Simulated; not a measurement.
# Simulated STM of 1T-PbSTe, 2 layers, AA, part 2 of 2

Wanted: filled- and empty-state images of 1T-PbSTe, 2 layers, AA.

Plane-wave DFT, PBE-D3(BJ), built-in PAW (the session's first sound run).

So far. Step 2 (Relaxation): The lattice constant a goes from 3.646 to 3.739 Å.

**3. Band densities for the images (continued)**

Band density in the ca plane at fractional y = 0.000, with atoms of Pb within 0.2 Å of it.

Ten even steps from '0' (0.00 Å⁻³) to '9' (0.13 Å⁻³), each cell a mean:
```
00000000000000001121111331232100001121113542
00000000000000011233222233332110001233223553
00000000000000013456532223222222112455322333
00000000000000124688753211123454224687532111
00000000000000125899863211123565335898642110
00000000000000124799853211123564334798632111
00000000000000013577643222222333223576432222
00000000000000012344322233322211112343222453
00000000000000001222211232232100001222113553
00000000000000001111111330032100000111113541
```
Columns run along c (16.0 Å, from fractional 0.06 to 0.64 of the cell), rows up along a (3.7 Å). Atoms in or near the plane, at fractional coordinates: Pb at (0.40, 0.00), Pb at (0.64, 0.00).

Band density in the ca plane at fractional y = 0.000, with atoms of Pb within 0.2 Å of it.

Values in Å⁻³, 6 rows by 16 columns, each cell a mean:
```
0.00 0.00 0.00 0.00 0.00 0.01 0.04 0.04 0.05 0.06 0.04 0.02 0.02 0.04 0.05 0.08
0.00 0.00 0.00 0.00 0.00 0.03 0.10 0.09 0.05 0.06 0.06 0.06 0.06 0.09 0.05 0.07
0.00 0.00 0.00 0.00 0.00 0.04 0.15 0.14 0.05 0.04 0.10 0.12 0.09 0.15 0.06 0.03
0.00 0.00 0.00 0.00 0.00 0.04 0.14 0.13 0.05 0.04 0.09 0.10 0.08 0.13 0.06 0.04
0.00 0.00 0.00 0.00 0.00 0.02 0.07 0.07 0.05 0.06 0.05 0.04 0.04 0.07 0.05 0.08
0.00 0.00 0.00 0.00 0.00 0.01 0.04 0.03 0.05 0.05 0.04 0.01 0.02 0.04 0.05 0.08
```
Columns run along c (16.0 Å, from fractional 0.06 to 0.64 of the cell), rows up along a (3.7 Å). Atoms in or near the plane, at fractional coordinates: Pb at (0.40, 0.00), Pb at (0.64, 0.00).

By hand: a state at energy E under a flat barrier decays with κ = 0.512 √(barrier in eV) Å⁻¹. For the window at +0.8 V the mean barrier is 5.93 − (+0.40) = 5.53 eV, so κ = 1.20 Å⁻¹ for states at the zone centre; the fit gives 1.25 Å⁻¹. It is larger, as for states with momentum along the surface, which decay faster.

Over the biases and setpoints the corrugation runs from 0.19 to 0.80 Å.

**4. A changed input**

A run with a changed input: it repeats the earlier run that gave the images with kpoints.mp_grid.grid from [18, 18, 1] to [5, 5, 1]; its output block differs too.

File input.yaml:

```yaml
crystal:
  lattice:
    - [3.7389861871, 0.0, 0.0]
    - [-1.8694930936, 3.2380570224, 0.0]
    - [0.0, 0.0, 27.7068528792]
  atoms:
    - { symbol: Te, position: [0.6666666667, 0.3333333333, 0.3067833087] }
    - { symbol: Pb, position: [0.0, 0.0, 0.3966414033] }
    - { symbol: S, position: [0.3333333333, 0.6666666667, 0.4590194609] }
    - { symbol: Te, position: [0.6666666667, 0.3333333333, 0.5389432848] }
    - { symbol: Pb, position: [0.0, 0.0, 0.6369852834] }
    - { symbol: S, position: [0.3333333333, 0.6666666667, 0.6932166913] }
kpoints:
  mp_grid: { grid: [5, 5, 1] }
hamiltonian:
  xc: pbe
  dispersion: d3bj
scf:
  occupations: { method: fermi_dirac, width: 0.05 }
  convergence: { dr2_threshold: 1.0e-09 }
  n_extra_bands: 13
efield:
  axis: 3
  dipole_correction: true
  ramp_position: 0.97
  ramp_width: 0.06
output:
  band_densities: [{ e_range: [-2.0, 0] }, { e_range: [0, 2.0] }]
  write_potential: true
  write_density: true
  volumetric_format: npy
```

The run is started by

```bash
> dft run input.yaml --threads 2 --pin off --max-ram 3072MiB --backend cpu --events-out ev --progress --plain --runs-dir out
```

Elapsed: 11 s, on 2 threads of Arm Neoverse N1, shared host; peak memory 0.54 GiB; 21 s of CPU time.

| quantity | this run | earlier run | difference |
| --- | --- | --- | --- |
| work function, upper face (eV) | 5.936 | 5.930 | 0.0053 |
| work function, lower face (eV) | 5.114 | 5.114 | 9.6e-5 |
| dipole along the normal (e·Å) | -0.05497 | -0.05463 | -3.5e-4 |
| decay constant at -2 V (Å⁻¹) | 1.432 | 1.442 | -0.0094 |
| corrugation at -2 V, setpoint from 2.5 Å (Å) | 0.6360 | 0.6100 | 0.026 |
| decay constant at +2 V (Å⁻¹) | 1.238 | 1.230 | 0.0080 |
| corrugation at +2 V, setpoint from 2.5 Å (Å) | 0.8683 | 0.6583 | 0.21 |

What moves beyond 0.01 in its unit (for the dipole 0.5 % and 5e-5 e·Å, for corrugations under 0.1 Å a tenth of their size): corrugation at +2 V, setpoint from 2.5 Å (+0.21 Å), corrugation at -2 V, setpoint from 2.5 Å (+0.026 Å) and dipole along the normal (-0.000346 e·Å).

The change shows in the results, which are not taken further.

**5. Varying the input**

An input spoilt on purpose, to show how the run answers: it repeats the earlier run that gave the images with efield.axis from 3 to 2, and scf.max_iter set to 60; its output block differs too.

input.yaml: that of step 4 with these lines changed.

```diff
@@ -13,3 +13,3 @@
 kpoints:
-  mp_grid: { grid: [5, 5, 1] }
+  mp_grid: { grid: [18, 18, 1] }
 hamiltonian:
@@ -21,4 +21,5 @@
   n_extra_bands: 13
+  max_iter: 60
 efield:
-  axis: 3
+  axis: 2
   dipole_correction: true
```

Run time: 1.1 s. Hardware: 2 threads; peak memory 0.75 GiB.

The input was rejected at the start.

The program's message: “Error: efield: ion 1 (Pb) at fractional coordinate 0.0000 along the field axis lies inside the sawtooth ramp with 2 of the planes that the density is read on at each end, [0.8900, 0.1100] — the ramp m …”

The fault put into the input: the field along an axis without vacuum.

**6. What came out**

| Property | Result |
| --- | --- |
| work function | 5.93 eV |
| filled states, sample bias -0.8 V, setpoint the mean density at 2.5 Å | corrugation 0.74 Å, highest over S |
| filled states, sample bias -0.8 V, setpoint the mean density at 4 Å | corrugation 0.29 Å, highest over S |
| filled states, sample bias -2 V, setpoint the mean density at 2.5 Å | corrugation 0.61 Å, highest over S |
| filled states, sample bias -2 V, setpoint the mean density at 4 Å | corrugation 0.23 Å, highest over S |
| filled states, sample bias -3 V, setpoint the mean density at 2.5 Å | corrugation 0.60 Å, highest over S |
| filled states, sample bias -3 V, setpoint the mean density at 4 Å | corrugation 0.24 Å, highest over S |
| empty states, sample bias +0.8 V, setpoint the mean density at 2.5 Å | corrugation 0.80 Å, highest over S |
| empty states, sample bias +0.8 V, setpoint the mean density at 4 Å | corrugation 0.24 Å, highest over S |
| empty states, sample bias +2 V, setpoint the mean density at 2.5 Å | corrugation 0.66 Å, highest over S |
| empty states, sample bias +2 V, setpoint the mean density at 4 Å | corrugation 0.19 Å, highest over S |
| empty states, sample bias +3 V, setpoint the mean density at 2.5 Å | corrugation 0.60 Å, highest over S |
| empty states, sample bias +3 V, setpoint the mean density at 4 Å | corrugation 0.26 Å, highest over S |

What this shows: The bright spots lie over S in the filled states and over S in the empty states, with corrugations from 0.19 to 0.80 Å. Between 3 and 5 Å the density falls as exp(−2κz) with κ from 1.17 to 1.49 Å⁻¹, so the current drops by a factor of 10 to 20 per ångström. The Tersoff-Hamann model takes an s-wave tip and leaves out forces between tip and sample. Images nearer than 3 Å are at the edge of what it can describe. Spin-orbit coupling is left out, which matters for the bands of elements this heavy.

[Logs are printed without paths, hosts, clocks, repeated set-up lines and the standing remarks that a program may print on its own settings, such as how far it seeks lower states.]

[Hosts, paths, dates, database ids (printed as entryN), source tags and the programs' standing remarks are cut or masked in the printed files.]
